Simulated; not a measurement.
Consider WS2/WS2/WS2 (multilayer of trigonal-prismatic sheets).

The cell holds 9 atoms: 3 W and 6 S. Its edges and angles: a = 3.156 Å, b = 3.156 Å, c = 53.800 Å, α = 90.0°, β = 90.0°, γ = 120.0°. Regions: layer 1 (WS2), 3 atoms (1 W and 2 S); layer 2 (WS2), 3 atoms (1 W and 2 S); layer 3 (WS2), 3 atoms (1 W and 2 S). Vacuum lies along c.

```xyz
9
Lattice="3.1559 0.0000 0.0000 -1.5779 2.7331 0.0000 0.0000 0.0000 53.8000" Properties=species:S:1:pos:R:3
W     0.0000    1.8220   20.8211
S     1.5779    0.9110   22.3957
S     1.5779    0.9110   19.2446
W     1.5779    0.9110   26.9000
S     0.0000    1.8220   28.4738
S     0.0000    1.8220   25.3262
W     0.0000    1.8220   32.9789
S     1.5779    0.9110   34.5554
S     1.5779    0.9110   31.4043
```

The structure was relaxed with PBE-D3(BJ). At the settings of the band run the largest force is still 0.12 eV/Å. The runs that relaxed it are not among those shown. Spin-orbit coupling is left out unless a run names it. PAW set soft_2, made with PBE.

Gaps computed with an electronic-structure code without a self-energy: PBE 1.13 eV and PBE+SOC 1.08 eV.

Question: Estimate the G0W0@PBE gap with 9×9×1 mesh, 617 empty bands, screening to 70 eV, default PAW files.

About 1.62 eV: on its mesh the run moves the gap from 1.24 eV by +0.49 eV, and the mesh misses the edges by 0.10 eV. Spin-orbit coupling is not in that value; its −0.06 eV at the PBE level would bring it to about 1.57 eV. Bands and cutoff are finite, so the gap is not at the basis limit. The miss can reach some tenths of an eV and take either sign; the mesh is an error of its own. The mesh in the plane is coarse for a sheet; gap and any exciton binding can still move on denser ones. The many-body steps are scalar-relativistic: spin-orbit coupling is not in them.

Wall times of the underlying runs (WS2, 9 atoms, k-mesh 9×9×1, cutoff 420 eV), all on 1 × NVIDIA H100 80GB HBM3 (shared by up to 6 runs) with 3 threads of AMD EPYC 7R13 (Zen 3), shared host:

| run | level | empty bands | screening cutoff | frequencies | wall time |
| --- | --- | --- | --- | --- | --- |
| SCF and bands | PBE | – | – | – | 12 s |
| G0W0 | PBE | 617 | 70 eV | contour deformation | 2.9 min |
| SCF and bands | PBE, spin-orbit | – | – | – | 11 s |

[Paths, hosts, dates, memory and timing lines, banners, echoed tables and standing remarks are left out of the program output.]

[Logs are printed without paths, hosts, clocks, repeated set-up lines and the standing remarks that a program may print on its own settings, such as how far it seeks lower states.]

[Runs of the session that timed out or met a known fault of the program may be left out.]

[Cells called generated may have been cut or substituted from an entry of the Crystallography Open Database or the Materials Project.]

[Hosts, paths, dates, database ids (printed as entryN), source tags and the programs' standing remarks are cut or masked in the printed files.]
